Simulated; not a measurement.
**NiI2 monolayer: trends of the computed U**

Wanted: U for Ni in NiI2 monolayer without fitting to experiment, with its cost and its spread between recipes.

Program: an electronic-structure code. Level of theory: functionals named at each step; plane waves, U on orthogonalised atomic orbitals unless named otherwise, collinear spin, no spin–orbit coupling. Results are calculated unless marked as measured.

### Step 1. Starting point

The cell holds 3 atoms: 1 Ni and 2 I. Its edges and angles: a = 3.892 Å, b = 3.892 Å, c = 18.272 Å, α = 90.0°, β = 90.0°, γ = 120.0°. It derives from NiI2. one layer cut from the bulk crystal, unrelaxed, 15 A of vacuum. Vacuum lies along c.

### Step 2. Choosing the state

The response depends on the magnetic state, so a state is chosen first, with a typed U.

2 starts were run under PBEsol with U = 5.88 eV on Ni d, ortho-atomic projectors; the lowest per atom is taken, and its run is shown. Energies are taken at zero occupation width.

input.yaml

```yaml
crystal:
  lattice:
    - [3.892000074, 0.0, 0.0]
    - [-1.946000037, 3.370570936, 0.0]
    - [0.0, 0.0, 18.272333]
  atoms:
    - { symbol: Ni, position: [0.0, 0.0, 0.5], spin: 2.0 }
    - { symbol: I, position: [0.666666667, 0.333333333, 0.589543] }
    - { symbol: I, position: [0.333333333, 0.666666667, 0.410457] }
magnetization:
  spin_polarized: true
kpoints:
  mp_grid: { grid: [8, 8, 1] }
hamiltonian:
  xc: pbesol
  hubbard:
    sites: [{ species: Ni, l: d, u_eff: 5.88 }]
    projectors: ortho-atomic
scf:
  occupations: { method: fermi_dirac, width: 0.05 }
output:
  eigenvalues: true
```

Launch:

```console
$ dft run input.yaml --threads 4 --pin off --max-ram 8192MiB --backend cpu --events-out ev --progress --plain --runs-dir out
```

Numbers of over 12 decimals in the logs are rounded to 6 here.

The program printed:

```text
Engine: dft, aarch64-unknown-linux-gnu
Pseudopotentials: kind: paw
Pseudopotential: Ni, paw, valence charge 18, recommended cutoff 420 eV (normal), Ni.paw
Pseudopotential: I, paw, valence charge 17, recommended cutoff 420 eV (normal), I.paw
Functional definition: PBEsol
  exchange = pbesol_x
  correlation = pbesol_c
Crystal: 3 atoms, lattice volume = 239.701 Å³
Basis set: ecut = 420 eV, 4741 PW (Γ)
Bands: 33, of which v1, the nominal top of the filled ones, is band 26 counted from 1 (25 counted from 0)
Symmetry: 12 space group operations
Space group: P-3m1 (ITA 164), of the structure as read, at distance tolerance 6.2e-5 Å
Magnetic group: BNS 164.85 (UNI 1315), of the structure as read, at distance tolerance 6.2e-5 Å
k-points: 10 of 64
Non-local potential: Ni, projectors of the file, l = 0: 3, l = 1: 2, l = 2: 3, l = 3: 1
Non-local potential: I, projectors of the file, l = 0: 2, l = 1: 2, l = 2: 2, l = 3: 2
PAW form: soft (Blöchl's): semilocal exchange-correlation on the pseudo side does not see the compensation charge
PAW frozen core: Ni, regenerated for the run's functional, and the local potential with it (the file was generated under x = pbe(κ = 0.804, μ = 0.219515), c = pbe(β = 0.066725))
PAW frozen core: I, regenerated for the run's functional, and the local potential with it (the file was generated under x = pbe(κ = 0.804, μ = 0.219515), c = pbe(β = 0.066725))
PAW one-centre angular grid: Ni, 590 points (default); XC on 64 Gauss nodes
PAW one-centre angular grid: I, 590 points (default); XC on 64 Gauss nodes
[...]
SCF converged after 23 iterations
Magnetization: 2.0000 μB (27.0000 up, 25.0000 down)
Absolute magnetization: 2.0564 μB (∫|ρ↑−ρ↓|, with the PAW one-centre terms)
Spin contamination: 0.0035 ħ² per cell (⟨S²⟩ above its minimum at these occupations)
Per-site moments (μB) at R_I (Å): [(1.497609, 1.146590), (0.157957, 1.146590), (0.157957, 1.146590)]
Free energy (F): -20668.162025 eV
Harris-Foulkes:  -20668.162025 eV  (|F-HF|=1.19e-8)
Internal energy: -20668.162020 eV  (E = F + TS)
E sigma→0 (E₀):  -20668.162023 eV
Entropy (-TS):   -0.000005 eV (-0.002 meV/atom)
Fermi energy:    -0.204469 eV
--- Per-component energies (eV) ---
  E_band       = -1633.750311
  E_kinetic    = 654.423088
  E_local      = -38614.412580  (includes V_loc(G=0)·N_el)
  E_nonlocal   = 466.010926
  E_hartree    = 18803.528377
  E_xc         = -335.011382
  E_vxc        = -361.104539  (∫ρ·V_xc dr)
  E_hubbard    = 1.279239  (on-site DFT+U / exact-exchange correction)
  E_vhub       = -22.504422  (the Hubbard potential's part of the band-sum identity)
  E_paw        = -11071.851691  (= ΣΔE_a)
  E_vpaw       = -1363.231065  (= ΣTr[D̂ρ^β])
  E_aug_tail   = 0.000547  (compensation charges beyond the density's cutoff)
  E_ewald      = 9426.849883
  E_core_change = 1.021573  (= ΣΔE_core)
  E_smearing   = -0.000005  (= −TS)
  E_closure    = -0.000000  (closes the sum)
  Σ components = -20668.162025   (vs F -20668.162025, Δ=0.00e0)
--- Band table (eV; the first three rows and the last of 20) ---
  k-point 0 ↑: bands = [... 22 lower, -2.3106, -1.0231, -1.0231, -0.6966, -0.6966, 3.0839, 4.1368, 4.6299, ... 3 higher]
  k-point 1 ↑: bands = [... 22 lower, -2.2179, -1.8577, -1.3721, -1.3060, -0.7374, 3.5762, 4.5647, 4.7717, ... 3 higher]
  k-point 2 ↑: bands = [... 22 lower, -3.2697, -2.5529, -1.8706, -1.8429, -0.9021, 3.2949, 4.4952, 5.0648, ... 3 higher]
  k-point 9 ↓: bands = [... 22 lower, -3.2009, -2.6447, -2.4929, 0.4270, 0.6072, 3.1232, 5.4283, 5.4888, ... 3 higher]
Occupation matrices written to <dir>
```

It took 13 s on 4 threads of Arm Neoverse V1, shared host; peak memory 0.84 GiB; 48 s of CPU time.

The column dr2 measures how far the density is from self-consistency, as an energy; F and HF (Harris–Foulkes) agree once it is small.

| start | atoms | final state | energy (meV an atom) |
| --- | --- | --- | --- |
| parallel + | 3 | ferromagnetic | 0.0 |
| compensated q=(0,1/2,0) +− | 6 | antiferromagnetic | 4.0 |

Spin moment in the sphere by atom:

| atom | spin moment in the sphere (μB) |
| --- | --- |
| Ni1 | 1.50 |
| I2 | 0.16 |
| I3 | 0.16 |

Spin density of the compensated q=(0,1/2,0) +− start:

Spin density in the cb plane at fractional x = 0.000, with atoms of Ni within 0.2 Å of it.

Ten even steps from '0' (-3.7 e/Å³) to '9' (3.9 e/Å³), each cell a mean:
```
44444444444444444444467544444444444444444444
44444444444444444444455544444444444444444444
44444444444444444444444444444444444444444444
44444444444444444444444444444444444444444444
44444444444444444444444444444444444444444444
44444444444444444444444444444444444444444444
44444444444444444444444444444444444444444444
44444444444444444444444444444444444444444444
44444444444444444444420444444444444444444444
44444444444444444444432444444444444444444444
44444444444444444444444444444444444444444444
44444444444444444444444444444444444444444444
44444444444444444444444444444444444444444444
44444444444444444444444444444444444444444444
44444444444444444444444444444444444444444444
44444444444444444444444444444444444444444444
44444444444444444444455544444444444444444444
44444444444444444444479544444444444444444444
```
Columns run along c (18.3 Å), rows up along b (7.8 Å). Atoms in or near the plane, at fractional coordinates: Ni at (0.50, 0.00), Ni at (0.50, 0.50).

### Step 3. LDA, q-mesh 2×2×1

U mends what the functional lacks, so it depends on the functional.

input.yaml

```yaml
crystal:
  lattice:
    - [3.892000074, 0.0, 0.0]
    - [-1.946000037, 3.370570936, 0.0]
    - [0.0, 0.0, 18.272333]
  atoms:
    - { symbol: Ni, position: [0.0, 0.0, 0.5], spin: 1.6 }
    - { symbol: I, position: [0.666666667, 0.333333333, 0.589543] }
    - { symbol: I, position: [0.333333333, 0.666666667, 0.410457] }
magnetization:
  spin_polarized: true
kpoints:
  mp_grid: { grid: [6, 6, 1] }
hamiltonian:
  xc: lda
  hubbard:
    sites: [{ species: Ni, l: d, u_eff: linear-response }]
    projectors: ortho-atomic
    lr: { qmesh: [2, 2, 1] }
scf:
  occupations: { method: fermi_dirac, width: 0.05 }
output:
  eigenvalues: true
```

The program printed:

```text
[...]
davidson cushion auto → off  (block headroom 6 ≥ Hubbard manifold empty extent 1; pin scf.eigensolver.cushion to override)
LR-U cycle 1: input U_eff = [0.000] eV
Crystal: 3 atoms, lattice volume = 239.701 Å³
Basis set: ecut = 420 eV, 4741 PW (Γ)
Bands: 33, of which v1, the nominal top of the filled ones, is band 26 counted from 1 (25 counted from 0)
Symmetry: 12 space group operations
[...]
k-points: 7 of 36
[...]
Starting moments: Σ|m| = 1.6 μB on 1 of 3 sites
[...]
SCF iter  11: F=—  HF=-20484.863316 eV  |F-HF|=—  |Δ(HF+E_count)|=   3.76e-4  Δρ=4.60e-5 (↑4.60e-5 ↓1.89e-5)  dr2=3.78e-6  dr2_m=1.89e-6  M=1.860 μB ∫|m|=1.910 μB  β_m=0.30  ethr=4.14e-9  ⟨swp⟩=4.9  Hψ=1343  notcnv=0  defer=1
[...]
spin-set hold released at iteration 11 (site moments contracting): the magnetisation degrees of freedom join the quasi-Newton model from the next iteration; the mixer history was flushed
SCF iter  12: F=—  HF=-20484.863530 eV  |F-HF|=—  |Δ(HF+E_count)|=   2.14e-4  Δρ=1.94e-4 (↑5.63e-5 ↓1.94e-4)  dr2=5.38e-5  dr2_m=3.34e-5  M=1.864 μB ∫|m|=1.913 μB  β_m=0.65  ethr=4.14e-9  ⟨swp⟩=4.9  Hψ=1164  notcnv=0  defer=1
[...]
SCF iter  21: F=-20484.863767 eV  HF=-20484.863767 eV  |F-HF|=3.27e-11  |Δ(HF+E_count)|=   2.58e-8  Δρ=3.04e-8 (↑3.04e-8 ↓2.60e-8)  dr2=6.57e-12  dr2_m=2.28e-13  M=1.869 μB ∫|m|=1.919 μB  ethr=1.61e-12 (applied; sched 1.00e-12)  ⟨swp⟩=3.1  Hψ=893  notcnv=0
SCF 1 converged in 21 iterations: F = -20484.863767 eV  dr2 = 6.57e-12
[...]
LR-U reference ψ shed before the perturbed-orbit SCFs — 0.03 GiB of wavefunction and exchange-operator storage released
NSCF: frozen V_eff on 7 k-points
[...]
DFPT response loops at q = (0, -0.5, 0) (fractional): preconditioner auto → none (partly filled bands, converged f_vac=0.630); β = 0.30; Broyden in place of MSR1
[...]
LR-U cycle 1: largest |computed − input| of the U and V asked for = 6.1923 eV
LR-U result after 1 cycle(s), on the 2×2×1 q mesh at shift [0, 0, 0]:
  orbit [0]: n₀ = 8.7593, χ₀ = -0.7384 eV⁻¹, χ = -0.1315 eV⁻¹, U = 6.192 eV (written back: yes)
  q = [0.0000, 0.0000, 0.0000], weight 0.2500: sites [0] shifted on 7 pairs of k-points with 33 bands, 7 passes, the loops' stops and last bands leave some 4.4e-5 eV⁻¹ in χ
[...]
SCF 2 converged in 28 iterations: F = -20483.219639 eV  dr2 = 1.98e-10
Symmetry: 6 space group operations
k-points: 8 of 36
[...]
SCF converged after 28 iterations
an eigenvalue changed by more than its tolerance at an iteration that met the thresholds in force, so the SCF went on 3 times, its first undamped step at iteration 26: the last check found none over its tolerance
Magnetization: 1.9999 μB (27.0000 up, 25.0000 down)
Absolute magnetization: 2.0396 μB (∫|ρ↑−ρ↓|, with the PAW one-centre terms)
[...]
Per-site moments (μB) at R_I (Å): [(1.442958, 1.146590), (0.173717, 1.146590), (0.173717, 1.146590)]
Free energy (F): -20483.219639 eV
[...]
Internal energy: -20483.219608 eV  (E = F + TS)
E sigma→0 (E₀):  -20483.219623 eV
Entropy (-TS):   -0.000031 eV (-0.010 meV/atom)
Fermi energy:    -0.451469 eV
[...]
--- Band table (eV; the first three rows and the last of 14) ---
  k-point 0 ↑: bands = [... 22 lower, -2.4954, -1.1966, -1.1966, -0.8484, -0.8484, 2.8171, 3.9455, 4.5217, ... 3 higher]
  k-point 1 ↑: bands = [... 22 lower, -2.5647, -2.2484, -1.9219, -1.6403, -0.9396, 3.5006, 4.2211, 4.7328, ... 3 higher]
  k-point 2 ↑: bands = [... 22 lower, -4.1615, -3.1419, -2.3298, -1.8620, -1.1768, 2.4740, 4.3391, 4.9088, ... 3 higher]
  k-point 6 ↓: bands = [... 22 lower, -3.7212, -2.7781, -2.7781, 0.1344, 0.1344, 2.9172, 5.2986, 5.2986, ... 3 higher]
Occupation matrices written to <dir>
```

The job ended after 36 s (4 threads; peak memory 0.83 GiB).

Bare and screened response, and U:

| site | electrons | χ₀ (1/eV) | χ (1/eV) | U (eV) |
| --- | --- | --- | --- | --- |
| Ni1 | 8.759 | -0.7384 | -0.1315 | 6.19 |

For Ni1 the on-site elements alone give 1/χ₀ − 1/χ = 6.25 eV, the inverses of the full matrices 6.11 eV, and the program reports 6.19 eV, after an interpolation towards a dense mesh that it makes on unshifted meshes and on single cells of several shells. The state, moments and gap printed next belong to the closing SCF at this U.

Numbers from this step:

| Quantity | Value |
| --- | --- |
| magnetization | 2 μB |
| final state | ferromagnetic |
| largest moment | 1.443 μB |

U on Ni is 6.19 eV.

### Step 4. PBE, q-mesh 2×2×1, 0.25 holes a magnetic atom

Added charge changes the screening, and the filling of the shell where it goes there.

input.yaml, as its differences from that of step 3:

```diff
@@ -11,2 +11,3 @@
   spin_polarized: true
+total_charge: 0.25
 kpoints:
@@ -14,3 +15,3 @@
 hamiltonian:
-  xc: lda
+  xc: pbe
   hubbard:
@@ -20,3 +21,3 @@
 scf:
-  occupations: { method: fermi_dirac, width: 0.05 }
+  occupations: { method: fermi_dirac, width: 0.1 }
 output:
```

The program printed:

```text
[...]
LR-U cycle 1: input U_eff = [0.000] eV
Crystal: 3 atoms, lattice volume = 239.701 Å³
Basis set: ecut = 420 eV, 4741 PW (Γ)
Bands: 33, of which v1, the nominal top of the filled ones, is band 26 counted from 1 (25 counted from 0)
Symmetry: 12 space group operations
[...]
k-points: 7 of 36
[...]
Starting moments: Σ|m| = 1.6 μB on 1 of 3 sites
[...]
SCF iter  25: F=-20865.534272 eV  HF=-20865.534272 eV  |F-HF|=1.46e-11  |Δ(HF+E_count)|=  1.82e-11  Δρ=4.14e-8 (↑3.95e-8 ↓4.14e-8)  dr2=9.08e-12  dr2_m=4.75e-13  M=1.747 μB ∫|m|=1.828 μB  ethr=1.41e-12 (applied; sched 1.00e-12)  ⟨swp⟩=2.0  Hψ=837  notcnv=0
SCF 1 converged in 25 iterations: F = -20865.534272 eV  dr2 = 9.08e-12
[...]
LR-U cycle 1: largest |computed − input| of the U and V asked for = 5.7969 eV
LR-U result after 1 cycle(s), on the 2×2×1 q mesh at shift [0, 0, 0]:
[...]
SCF 2 converged in 17 iterations: F = -20864.027750 eV  dr2 = 1.35e-9
Symmetry: 6 space group operations
k-points: 8 of 36
[...]
SCF converged after 17 iterations
Magnetization: 1.7980 μB (26.7740 up, 24.9760 down)
Absolute magnetization: 1.8811 μB (∫|ρ↑−ρ↓|, with the PAW one-centre terms)
[...]
Per-site moments (μB) at R_I (Å): [(1.504346, 1.146590), (0.090705, 1.146590), (0.090705, 1.146590)]
Free energy (F): -20864.027750 eV
[...]
Internal energy: -20863.994067 eV  (E = F + TS)
E sigma→0 (E₀):  -20864.010908 eV
Entropy (-TS):   -0.033682 eV (-11.227 meV/atom)
Fermi energy:    -2.595384 eV
[...]
--- Band table (eV; the first three rows and the last of 14) ---
  k-point 0 ↑: bands = [... 22 lower, -3.8497, -2.7361, -2.7361, -2.4176, -2.4176, 1.7670, 2.5829, 4.3394, ... 3 higher]
  k-point 1 ↑: bands = [... 22 lower, -4.0624, -3.6571, -3.4290, -3.1888, -2.4954, 2.1962, 3.2496, 4.0544, ... 3 higher]
  k-point 2 ↑: bands = [... 22 lower, -5.6756, -4.5960, -3.8751, -3.2976, -2.7284, 1.0615, 3.1627, 3.7525, ... 3 higher]
  k-point 6 ↓: bands = [... 22 lower, -5.3010, -4.2101, -4.2101, -1.1308, -1.1308, 1.5299, 4.0655, 4.0655, ... 3 higher]
Occupation matrices written to <dir>
```

Elapsed: 34 s, on 4 threads; peak memory 0.86 GiB; 2.1 min of CPU time.

Bare and screened response, and U:

| site | electrons | χ₀ (1/eV) | χ (1/eV) | U (eV) |
| --- | --- | --- | --- | --- |
| Ni1 | 8.695 | -0.4733 | -0.1262 | 5.80 |

For Ni1 the on-site elements alone give 1/χ₀ − 1/χ = 5.81 eV, the inverses of the full matrices 5.78 eV, and the program reports 5.80 eV, after an interpolation towards a dense mesh that it makes on unshifted meshes and on single cells of several shells. The state, moments and gap printed next belong to the closing SCF at this U.

Numbers from this step:

* magnetization: 1.798 μB
* final state: ferromagnetic
* largest moment: 1.504 μB

U on Ni is 5.80 eV. No earlier run differs from this one in a single respect, so no shift is read off.

### Step 5. PBEsol, q-mesh 2×2×1

U mends what the functional lacks, so it depends on the functional.

input.yaml, as its differences from that of step 4:

```diff
@@ -11,3 +11,2 @@
   spin_polarized: true
-total_charge: 0.25
 kpoints:
@@ -15,3 +14,3 @@
 hamiltonian:
-  xc: pbe
+  xc: pbesol
   hubbard:
@@ -21,3 +20,3 @@
 scf:
-  occupations: { method: fermi_dirac, width: 0.1 }
+  occupations: { method: fermi_dirac, width: 0.05 }
 output:
```

The program printed:

```text
[...]
LR-U cycle 1: input U_eff = [0.000] eV
Crystal: 3 atoms, lattice volume = 239.701 Å³
Basis set: ecut = 420 eV, 4741 PW (Γ)
Bands: 33, of which v1, the nominal top of the filled ones, is band 26 counted from 1 (25 counted from 0)
Symmetry: 12 space group operations
[...]
k-points: 7 of 36
[...]
Starting moments: Σ|m| = 1.6 μB on 1 of 3 sites
[...]
k-point 1 ↑: bands = [... 22 lower, -2.3918, -2.0737, -1.7532, -1.4736, -0.7777, 3.7253, 4.4017, 4.8613, ... 3 higher]
  k-point 2 ↑: bands = [... 22 lower, -4.0018, -2.9730, -2.1668, -1.6977, -1.0167, 2.6677, 4.5498, 5.0881, ... 3 higher]
  k-point 6 ↓: bands = [... 22 lower, -3.5613, -2.5698, -2.5698, 0.4862, 0.4862, 3.1368, 5.4956, 5.4956, ... 3 higher]
Occupation matrices written to <dir>
[key lines of the parts left out:]
SCF converged after 26 iterations
Magnetization: 2.0000 μB (27.0000 up, 25.0000 down)
Free energy (F): -20668.189359 eV
Fermi energy:    -0.196972 eV
```

The job ended after 33 s (4 threads; peak memory 0.85 GiB).

The response of each shell:

| site | electrons | χ₀ (1/eV) | χ (1/eV) | U (eV) |
| --- | --- | --- | --- | --- |
| Ni1 | 8.713 | -0.4790 | -0.1274 | 5.74 |

For Ni1 the on-site elements alone give 1/χ₀ − 1/χ = 5.76 eV, the inverses of the full matrices 5.71 eV, and the program reports 5.74 eV, after an interpolation towards a dense mesh that it makes on unshifted meshes and on single cells of several shells. The state, moments and gap printed next belong to the closing SCF at this U.

This step gave:

* magnetization: 2 μB
* final state: ferromagnetic
* largest moment: 1.491 μB

U on Ni is 5.74 eV here against 6.19 eV (-7 %) in the run that differs in the functional alone (LDA, q-mesh 2×2×1), at 0.92 times its CPU time.

### Step 6. PBE, q-mesh 2×2×1, strain in the plane to area × 1.08

A change of volume alters both the overlap and the screening, so U need not stay put.

The cell differs from that of the last finished run.

input.yaml, as its differences from that of step 5:

```diff
@@ -2,4 +2,4 @@
   lattice:
-    - [3.892000074, 0.0, 0.0]
-    - [-1.946000037, 3.370570936, 0.0]
+    - [4.0446851227, 0.0, 0.0]
+    - [-2.0223425614, 3.502800067, 0.0]
     - [0.0, 0.0, 18.272333]
@@ -14,3 +14,3 @@
 hamiltonian:
-  xc: pbesol
+  xc: pbe
   hubbard:
```

The program printed:

```text
[...]
LR-U cycle 1: input U_eff = [0.000] eV
Crystal: 3 atoms, lattice volume = 258.877 Å³
Basis set: ecut = 420 eV, 5101 PW (Γ)
Bands: 33, of which v1, the nominal top of the filled ones, is band 26 counted from 1 (25 counted from 0)
Symmetry: 12 space group operations
[...]
k-points: 7 of 36
[...]
Starting moments: Σ|m| = 1.6 μB on 1 of 3 sites
[...]
k-point 1 ↑: bands = [... 22 lower, -2.7747, -2.2918, -2.1867, -2.0174, -1.3852, 2.9056, 3.9326, 4.4470, ... 3 higher]
  k-point 2 ↑: bands = [... 22 lower, -4.1445, -3.1351, -2.6112, -2.0430, -1.5570, 2.1022, 4.1190, 4.7538, ... 3 higher]
  k-point 6 ↓: bands = [... 22 lower, -3.6321, -2.7587, -2.7587, 0.0849, 0.0849, 2.6377, 5.1584, 5.1584, ... 3 higher]
Occupation matrices written to <dir>
[key lines of the parts left out:]
SCF converged after 28 iterations
Magnetization: 2.0000 μB (27.0000 up, 25.0000 down)
Free energy (F): -20864.507754 eV
Fermi energy:    -0.706316 eV
```

It took 34 s on 4 threads; peak memory 0.9 GiB.

Bare and screened response, and U:

| site | electrons | χ₀ (1/eV) | χ (1/eV) | U (eV) |
| --- | --- | --- | --- | --- |
| Ni1 | 8.671 | -0.4029 | -0.1274 | 5.36 |

For Ni1 the on-site elements alone give 1/χ₀ − 1/χ = 5.36 eV, the inverses of the full matrices 5.35 eV, and the program reports 5.36 eV, after an interpolation towards a dense mesh that it makes on unshifted meshes and on single cells of several shells. The state, moments and gap printed next belong to the closing SCF at this U.

This step gave:

- magnetization: 2 μB
- final state: ferromagnetic
- largest moment: 1.546 μB

U on Ni is 5.36 eV. No earlier run differs from this one in a single respect, so no shift is read off.

[end of part 1 of 3]

[Logs and program files are shortened in this print: banners, set-up blocks, solver, clock and traceback lines can be left out without a mark of their own.]

[Logs are printed without paths, hosts, clocks, repeated set-up lines and the standing remarks that a program may print on its own settings, such as how far it seeks lower states.]

[Hosts, paths, dates, database ids (printed as entryN), source tags and the programs' standing remarks are cut or masked in the printed files.]

[Where a cell is said to come from a database of computed structures, the database is the Materials Project.]
